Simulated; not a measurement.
# Calculated records

**Ba2GdSn2, from a guessed structure to a relaxed one**

The structure is tetragonal, space group P4/mmm (No. 123). Conventional cell: a = 4.892 Å, b = 4.892 Å, c = 7.712 Å, α = 90.00°, β = 90.00°, γ = 90.00°. Nearest to Gd lie 8 Sn at 3.73 Å. Ba has 4 Ba at 3.46 Å and 4 Sn at 3.48 Å nearest. Nearest to Sn lie 1 Sn at 2.77 Å and 4 Ba at 3.48 Å and 4 Gd at 3.73 Å. Farther neighbours are not listed.

```
Gd Ba Sn
1.0
     4.89209    0.00000    0.00000
     0.00000    4.89209    0.00000
     0.00000    0.00000    7.71151
Gd Ba Sn
1 2 2
Direct
  0.00000 0.00000 0.00000
  0.50000 0.00000 0.50000
  0.00000 0.50000 0.50000
  0.50000 0.50000 0.82060
  0.50000 0.50000 0.17940
```

- method: DFT, PBE, plane-wave PAW, default files, scalar-relativistic, ferromagnetic start, cell and ions relaxed at zero pressure (and 1 further level or step)
- program: unnamed code
- settings of one run: cutoff 420 eV, 5×5×4 k-mesh, Fermi-Dirac occupations, smearing width 0.05 eV, collinear spin, starting moments 7 0 0 0 0 μB
- cost: 2 runs, 51 s in all on 4 threads of Intel Xeon 6975P-C (Granite Rapids), shared host (the runs of this entry)
- notes: The run is spin-polarised, with a total moment of 7.38 μB a cell (absolute 7.58). The f shell may be open and has no Hubbard U, so its place in energy and the volume are uncertain. Bands cross the Fermi level, so it is a metal or semimetal at this level. Spin-orbit coupling is left out, which can matter for elements this heavy.
- space group, relaxed: P4/mmm
- conventional cell: a = 4.892, b = 4.892, c = 7.712 Å; α = 90.0°, β = 90.0°, γ = 90.0°
- volume per atom: 36.91 Å³ (guess 37.67)
- total moment: 7.38 μB in the cell of 5 atoms

Ba2GdSn2 relaxes to P4/mmm with a = 4.892, b = 4.892 and c = 7.712 Å. The guessed volume was 2 % too large.

[Logs are printed without paths, hosts, clocks, repeated set-up lines and the standing remarks that a program may print on its own settings, such as how far it seeks lower states.]

[Hosts, paths, dates, database ids (printed as entryN), source tags and the programs' standing remarks are cut or masked in the printed files.]
